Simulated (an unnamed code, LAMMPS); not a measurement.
# Amorphous Hg33S25Se8 (66 atoms): a short ab initio trajectory, part 2 of 3

Wanted: a short trajectory of amorphous Hg33S25Se8 (66 atoms) with its pair distributions.

unnamed code; Kohn-Sham DFT, LDA, PAW (set soft_2), plane waves.

The cell: 33 Hg, 25 S and 8 Se. The quench rate of 30 K/ps is many orders above laboratory rates. The starting topology of bonds comes from the classical model. Only the Γ point is sampled, in a cell whose shortest periodic width is 12 Å. Spin–orbit coupling is left out.

So far. Step 3 (Dynamics started at 600 K): Mean square displacement from the first frame to the last: Hg 0.063 Å², S 0.27 Å², Se 0.12 Å².

## (3) Dynamics started at 600 K (continued)

Table of mean square displacement by time lag:

```
time lag (fs)  Hg (Å²)   S (Å²)  Se (Å²)
          2.0   3.4e-5   2.5e-4   7.8e-5
          4.0   1.4e-4  0.00101   3.1e-4
          6.0   3.1e-4  0.00225   7.0e-4
          8.0   5.5e-4  0.00398  0.00123
         10.0   8.6e-4  0.00619  0.00192
         12.0  0.00124  0.00886  0.00274
         14.0  0.00168   0.0120  0.00371
         16.0  0.00220   0.0156  0.00482
         18.0  0.00278   0.0196  0.00606
         20.0  0.00342   0.0240  0.00742
         22.0  0.00414   0.0289  0.00892
         24.0  0.00492   0.0342   0.0105
         26.0  0.00576   0.0398   0.0123
         28.0  0.00667   0.0458   0.0141
         30.0  0.00765   0.0522   0.0161
         32.0  0.00868   0.0589   0.0182
         34.0  0.00978   0.0659   0.0203
         36.0   0.0109   0.0731   0.0226
         38.0   0.0122   0.0807   0.0250
         40.0   0.0135   0.0884   0.0274
         42.0   0.0148   0.0963   0.0300
         44.0   0.0162    0.104   0.0326
         46.0   0.0177    0.113   0.0353
         48.0   0.0192    0.121   0.0381
```

Over the second half of 94 fs the temperature averages 809 K with swings of 43 K r.m.s. The conserved energy stays within 0.26 meV/atom, peak to peak. From first frame to last S has the largest mean square displacement, 0.27 Å² at the end; the farthest move is 0.88 Å. The mean temperature of 809 K lies well off the 600 K of the input, so the thermostat hasn't yet brought the run to equilibrium. The count of bonds goes from 130 in the first frame to 123 in the last, by one set of cutoffs: 9 pairs passed out of them and 2 came within. The run spans 0.09 ps, too short for its means to be equilibrium values.

## (4) Local order late in the run

The g(r) is a mean over the second half; what follows it is taken at the last frame.

Density 7.67 g/cm³, 26.41 Å³ an atom.

Mean of 13 frames. Pair distribution functions g(r), in bins of 0.2 Å:

```csv
r (Å),total,Hg-Hg,Hg-S,Hg-Se,S-S,S-Se,Se-Se
1.70,0.02,0.00,0.00,0.00,0.11,0.00,0.00
1.90,0.03,0.00,0.00,0.00,0.19,0.00,0.00
2.10,0.01,0.00,0.00,0.00,0.08,0.00,0.00
2.30,0.71,0.00,1.79,0.11,0.13,0.00,0.00
2.50,1.78,0.00,4.00,2.05,0.14,0.00,0.00
2.70,1.94,0.00,3.30,5.16,0.40,0.00,0.00
2.90,1.00,0.00,1.28,3.58,0.37,0.29,0.00
3.10,0.61,0.26,0.57,1.19,1.06,0.39,0.00
3.30,0.68,1.27,0.38,0.37,0.70,0.39,2.94
3.50,0.80,1.83,0.47,0.00,0.73,0.28,2.02
3.70,1.07,1.63,0.51,0.68,2.10,0.55,2.96
3.90,1.06,1.43,0.65,0.70,1.85,0.99,0.79
4.10,1.33,1.75,0.88,1.09,2.21,0.94,1.30
4.30,1.44,1.98,0.90,0.37,2.15,2.77,0.00
4.50,1.22,1.08,0.88,0.94,1.43,2.85,2.40
4.70,0.99,0.85,1.00,0.79,0.71,1.82,2.41
4.90,0.87,0.89,1.06,0.58,1.01,0.25,0.28
5.10,0.76,0.70,0.89,0.81,0.78,0.41,0.06
5.30,0.82,0.83,0.86,1.05,0.55,0.59,1.84
5.50,0.80,0.79,1.03,0.83,0.30,0.58,1.05
5.70,0.89,0.90,1.12,0.75,0.63,0.56,0.66
5.90,0.97,0.74,1.09,1.55,0.61,1.07,0.05
```

Bonds by pair of elements; cutoffs follow the first minimum of g(r), held within bounds set by covalent radii, and pairs that aren't listed don't count as bonded:

| pair A-B | cutoff (Å) | bonds | mean length (Å) | spread (Å) | shortest (Å) | B about A | A about B |
| --- | --- | --- | --- | --- | --- | --- | --- |
| Hg-S | 3.15 | 85 | 2.61 | 0.206 | 2.27 | 2.58 | 3.4 |
| Hg-Se | 3.35 | 36 | 2.79 | 0.201 | 2.36 | 1.09 | 4.5 |
| S-S | 2.37 | 2 | 2.18 | 0.15 | 2.02 | 0.16 | 0.16 |

How many atoms have how many bonded neighbours:

```
element  mean   3   4  5  6
     Hg  3.67  13  18  2  0
      S  3.56  14   9  1  1
     Se   4.5   1   3  3  1
```

Bond angles, per cent of each kind in bins of 5°:

```
angle (°)  Hg-S-Hg  S-Hg-S  S-Hg-Se  Hg-Se-Hg  Se-Hg-Se
    55–60      0.0     2.4      0.0       0.0       0.0
    60–65      0.0     0.0      0.0       1.5       0.0
    65–70      0.0     1.2      4.0       6.1       0.0
    70–75      0.9     0.0      0.0       6.1       0.0
    75–80     11.6     1.2      2.7       6.1       0.0
    80–85      6.2     1.2      1.4       7.6       9.1
    85–90     11.6     9.8      1.4       3.0       9.1
    90–95      6.2     8.5     10.8      12.1       0.0
   95–100     10.7    12.2     13.5       7.6       0.0
  100–105      4.5    14.6     10.8      10.6       0.0
  105–110     10.7    12.2     12.2       3.0       9.1
  110–115      5.4     7.3      6.8       7.6      18.2
  115–120      5.4     6.1     12.2       6.1       9.1
  120–125      2.7     3.7      6.8       4.5       9.1
  125–130      4.5     4.9      6.8       1.5       9.1
  130–135      4.5     2.4      0.0       1.5       9.1
  135–140      2.7     4.9      2.7       4.5       0.0
  140–145      0.9     3.7      1.4       1.5       0.0
  145–150      1.8     0.0      2.7       4.5       9.1
  150–155      0.9     2.4      2.7       0.0       9.1
  155–160      2.7     0.0      1.4       3.0       0.0
  160–165      0.0     1.2      0.0       1.5       0.0
  165–170      3.6     0.0      0.0       0.0       0.0
  170–175      1.8     0.0      0.0       0.0       0.0
  175–180      0.9     0.0      0.0       0.0       0.0
```

Bond angles (no mean is given where the spread exceeds 20°):

```
   angle  count  mean (°)  spread (°)
 Hg-S-Hg    112         -           -
  S-Hg-S     82       108        19.8
 S-Hg-Se     74       109        19.1
Hg-Se-Hg     66         -           -
Se-Hg-Se     11         -           -
```

Bond length by coordination (bonds to H left out):

```csv
element,coordination,atoms,mean bond length (Å)
Hg,3,13,2.60
Hg,4,18,2.69
Hg,5,2,2.74
S,3,14,2.51
S,4,9,2.63
S,5,1,2.67
S,6,1,2.81
Se,3,1,2.62
Se,4,3,2.76
Se,5,3,2.81
Se,6,1,2.90
```

Rings of the network by King's shortest-path rule, up to 12 atoms, one path for each pair of neighbours; H, halogens, alkali and alkaline-earth atoms are left out, and the last column divides by all other atoms, bonded or not:

```
ring size (atoms)  rings  per network atom
                4     20             0.303
                5      3             0.045
                6     45             0.682
                7      5             0.076
                8     55             0.833
                9      1             0.015
               10      9             0.136
```

By these cutoffs 55 % of Hg atoms have 4, 56 % of S atoms have 3 and 38 % of Se atoms have 4 and as many 5 bonded neighbours. Rings of 8 atoms are the most common (40 % of those counted); sizes run from 4 to 10.

## (5) Single point at the last frame

The last frame is solved once more, with the analyses that the dynamics left out.

input.yaml

```yaml
crystal:
  lattice:
    - [12.034, 0.0, 0.0]
    - [0.0, 12.034, 0.0]
    - [0.0, 0.0, 12.034]
  atoms:
    - { symbol: Hg, position: [0.9841, 0.53434, 0.37293] }
    - { symbol: Hg, position: [0.67581, 0.67034, 0.80415] }
    - { symbol: Hg, position: [0.53576, 0.62193, 0.44374] }
    - { symbol: Hg, position: [0.77225, 0.80315, 0.24589] }
    - { symbol: Hg, position: [0.19165, 0.71927, 0.50396] }
    - { symbol: Hg, position: [0.73048, 0.05327, 0.93473] }
    - { symbol: Hg, position: [0.9522, 0.31825, 0.75272] }
    - { symbol: Hg, position: [0.10066, 0.295, 0.45193] }
    - { symbol: Hg, position: [0.14914, 0.01737, 0.55187] }
    - { symbol: Hg, position: [0.55279, 0.81804, 0.97923] }
    - { symbol: Hg, position: [0.25392, 0.50939, 0.78929] }
    - { symbol: Hg, position: [0.31977, 0.52524, 0.07754] }
    - { symbol: Hg, position: [0.11563, 0.02614, 0.26694] }
    - { symbol: Hg, position: [0.04065, 0.4532, 0.06619] }
    - { symbol: Hg, position: [0.66428, 0.14655, 0.68307] }
    - { symbol: Hg, position: [0.17326, 0.91801, 0.84963] }
    - { symbol: Hg, position: [0.99002, 0.65479, 0.76318] }
    - { symbol: Hg, position: [0.45203, 0.0304, 0.39184] }
    - { symbol: Hg, position: [0.0077, 0.09407, 0.03204] }
    - { symbol: Hg, position: [0.07795, 0.73871, 0.05108] }
    - { symbol: Hg, position: [0.71603, 0.36798, 0.01238] }
    - { symbol: Hg, position: [0.8532, 0.19533, 0.42833] }
    - { symbol: Hg, position: [0.67343, 0.11973, 0.20514] }
    - { symbol: Hg, position: [0.78299, 0.45935, 0.59866] }
    - { symbol: Hg, position: [0.41227, 0.0744, 0.03721] }
    - { symbol: Hg, position: [0.36647, 0.83615, 0.21504] }
    - { symbol: Hg, position: [0.53912, 0.47902, 0.71706] }
    - { symbol: Hg, position: [0.57093, 0.34563, 0.34697] }
    - { symbol: Hg, position: [0.46803, 0.9332, 0.64757] }
    - { symbol: Hg, position: [0.31571, 0.28318, 0.19898] }
    - { symbol: Hg, position: [0.35798, 0.24573, 0.58264] }
    - { symbol: Hg, position: [0.26334, 0.25714, 0.85089] }
    - { symbol: Hg, position: [0.87788, 0.85473, 0.56741] }
    - { symbol: S, position: [0.81913, 0.17151, 0.08845] }
    - { symbol: S, position: [0.85124, 0.63908, 0.91787] }
    - { symbol: S, position: [0.66255, 0.1253, 0.45765] }
    - { symbol: S, position: [0.85986, 0.53804, 0.05218] }
    - { symbol: S, position: [0.06712, 0.25635, 0.92853] }
    - { symbol: S, position: [0.7557, 0.87639, 0.05182] }
    - { symbol: S, position: [0.68469, 0.62117, 0.30674] }
    - { symbol: S, position: [0.4731, 0.44884, 0.51771] }
    - { symbol: S, position: [0.18431, 0.43194, 0.1881] }
    - { symbol: S, position: [0.96141, 0.3216, 0.31918] }
    - { symbol: S, position: [0.26641, 0.16174, 0.37481] }
    - { symbol: S, position: [0.53382, 0.99179, 0.20948] }
    - { symbol: S, position: [0.60022, 0.86819, 0.80339] }
    - { symbol: S, position: [0.11091, 0.79297, 0.68316] }
    - { symbol: S, position: [0.21882, 0.36501, 0.66433] }
    - { symbol: S, position: [0.17154, 0.60775, 0.93235] }
    - { symbol: S, position: [0.14646, 0.5343, 0.49599] }
    - { symbol: S, position: [0.45841, 0.67496, 0.12869] }
    - { symbol: S, position: [0.9956, 0.89665, 0.97436] }
    - { symbol: S, position: [0.99129, 0.49842, 0.64361] }
    - { symbol: S, position: [0.97607, 0.70605, 0.23643] }
    - { symbol: S, position: [0.987, 0.16199, 0.5846] }
    - { symbol: S, position: [0.74937, 0.67553, 0.59569] }
    - { symbol: S, position: [0.75817, 0.46395, 0.39181] }
    - { symbol: S, position: [0.78859, 0.98769, 0.71024] }
    - { symbol: Se, position: [0.29249, 0.05674, 0.71606] }
    - { symbol: Se, position: [0.39377, 0.79311, 0.4821] }
    - { symbol: Se, position: [0.73719, 0.34391, 0.77111] }
    - { symbol: Se, position: [0.22224, 0.95148, 0.08968] }
    - { symbol: Se, position: [0.52818, 0.29869, 0.16141] }
    - { symbol: Se, position: [0.43331, 0.39018, 0.90054] }
    - { symbol: Se, position: [0.55283, 0.14323, 0.88597] }
    - { symbol: Se, position: [0.03176, 0.87071, 0.42382] }
kpoints:
  mp_grid: { grid: [1, 1, 1] }
hamiltonian:
  xc: lda
scf:
  occupations: { method: fermi_dirac, width: 0.05 }
output:
  forces: true
  stress: true
  populations: true
  dos:
    method: { smearing: { sigma: 0.08 } }
    de: 0.1
    projected: { site_lists: { Hg: [Hg], S: [S], Se: [Se] } }
  eigenvalues: true
  write_density: true
  write_potential: true
  volumetric_format: npy
  elf: true
```

Command:

```console
> dft run input.yaml --threads 4 --pin off --max-ram 8192MiB --backend cpu --events-out ev --progress --plain --runs-dir out
```

Output:

```text
[...]
Crystal: 66 atoms, lattice volume = 1742.730 Å³
Basis set: ecut = 420 eV, 34049 PW (Γ)
Bands: 563, of which v1, the nominal top of the filled ones, is band 469 counted from 1 (468 counted from 0)
Symmetry: 1 space group operations
[...]
k-points: 1
[...]
SCF iter   1: F=—  HF=-511033.159509 eV  |F-HF|=—  |Δ(HF+E_count)|=         —  Δρ=6.84e-3  dr2=1.43e0  ethr=1.77e-3  ⟨swp⟩=6.0  Hψ=2195  notcnv=0  defer=13
[...]
SCF iter  12: F=-511032.848680 eV  HF=-511032.848680 eV  |F-HF|=8.39e-8  |Δ(HF+E_count)|=   6.52e-8  Δρ=1.52e-6  dr2=9.80e-8  ethr=1.07e-11  ⟨swp⟩=13.0  Hψ=4316  notcnv=0
SCF 1 converged in 12 iterations: F = -511032.848680 eV  dr2 = 9.80e-8
[...]
SCF converged after 12 iterations
Free energy (F): -511032.848680 eV
[...]
Internal energy: -511032.688114 eV  (E = F + TS)
E sigma→0 (E₀):  -511032.768397 eV
Entropy (-TS):   -0.160567 eV (-2.433 meV/atom)
Fermi energy:    8.236906 eV
[...]
--- Forces (eV/Å), atoms counted from 1 ---
  atom   1  Hg    -0.22259082     0.51518337    -0.89165973
  atom   2  Hg    -0.27987870    -0.31454787    -1.08167677
  atom   3  Hg    -0.03870826     1.09046471     0.13993746
  atom   4  Hg     0.42981678    -0.42766837    -0.74075102
  atom   5  Hg     0.44195246     1.03168644     0.08378672
  atom   6  Hg     0.60068399    -0.68160842     0.09240683
  atom   7  Hg     0.68653178    -0.69050809    -0.03149947
  atom   8  Hg     1.16212665    -0.43296253     1.06096291
  atom   9  Hg    -0.50993274    -0.34776070     0.17537416
  atom  10  Hg    -0.69291286    -1.16134097     2.05654549
  atom  11  Hg     0.53846532    -0.03348454    -0.31066997
  atom  12  Hg     1.01216673     0.84925455    -0.57230002
  atom  13  Hg     0.03286164     0.06403960     0.46509241
  atom  14  Hg    -0.85300222    -0.20157833    -1.04670774
[...]
atom  65  Se    -0.74302210     0.65561789    -0.06695433
  atom  66  Se     0.88688668     0.75501754    -0.41752061
  max |Σ_I F_I| component: 2.73e-5 eV/Å
--- Stress (GPa, compression-positive) ---
       -0.529100      -0.419556       0.295460
       -0.419556      -0.880105       0.142863
        0.295460       0.142863      -1.368668
  P = ⅓ Tr σ = -0.9260 GPa (-9.260 kbar)
--- Band table (eV) ---
[...]
--- Löwdin populations: 66 sites ---
  site symbol       q [e]
     0     Hg     18.9909
     1     Hg     19.1294
     2     Hg     18.9637
[...]
65     Se     16.6015
  spilling = 0.008019 (of n_electrons = 938.000000)
```

The job ended after 54 s (4 threads of Arm Neoverse V2, shared host; peak memory 2.6 GiB).

The run gave:

```
free energy                             : -511032.8487 eV
free energy per atom                    : -7742.9219 eV/atom
SCF cycles                              : 12
pressure                                : -0.926 GPa
r.m.s. force component                  : 0.6016 eV/Å
longest force                           : 2.461 eV/Å
Fermi energy                            : 8.237 eV
levels partly filled by over 2 per cent : 3
spilling of the projection              : 0.008019
```

Neighbours are counted within 3.15 Å (Hg-S), 3.35 Å (Hg-Se), 2.37 Å (S-S), the cutoffs taken from the dynamics.

Length of the force by element and coordination:

```
element  coordination  atoms  mean length of the force (eV/Å)  spread  least   most
     Hg           all     33                            0.921   0.523  0.151   2.46
     Hg             3     13                             1.01   0.663  0.225   2.46
     Hg             4     18                            0.815   0.372  0.151   1.44
     Hg             5      2                             1.27   0.359  0.913   1.63
      S           all     25                            0.942   0.433  0.101   1.85
      S             3     14                            0.957   0.418  0.362   1.85
      S             4      9                             1.04   0.394  0.530   1.65
      S             5      1                            0.695       0  0.695  0.695
      S             6      1                            0.101       0  0.101  0.101
     Se           all      8                            0.897   0.409  0.155   1.59
     Se             3      1                            0.993       0  0.993  0.993
     Se             4      3                             1.15   0.397  0.627   1.59
     Se             5      3                            0.539   0.277  0.155  0.798
     Se             6      1                             1.11       0   1.11   1.11
```

(Part 2 of 3 ends here.)

[Logs are printed without paths, hosts, clocks, repeated set-up lines and the standing remarks that a program may print on its own settings, such as how far it seeks lower states.]

[Hosts, paths, dates, database ids (printed as entryN), source tags and the programs' standing remarks are cut or masked in the printed files.]
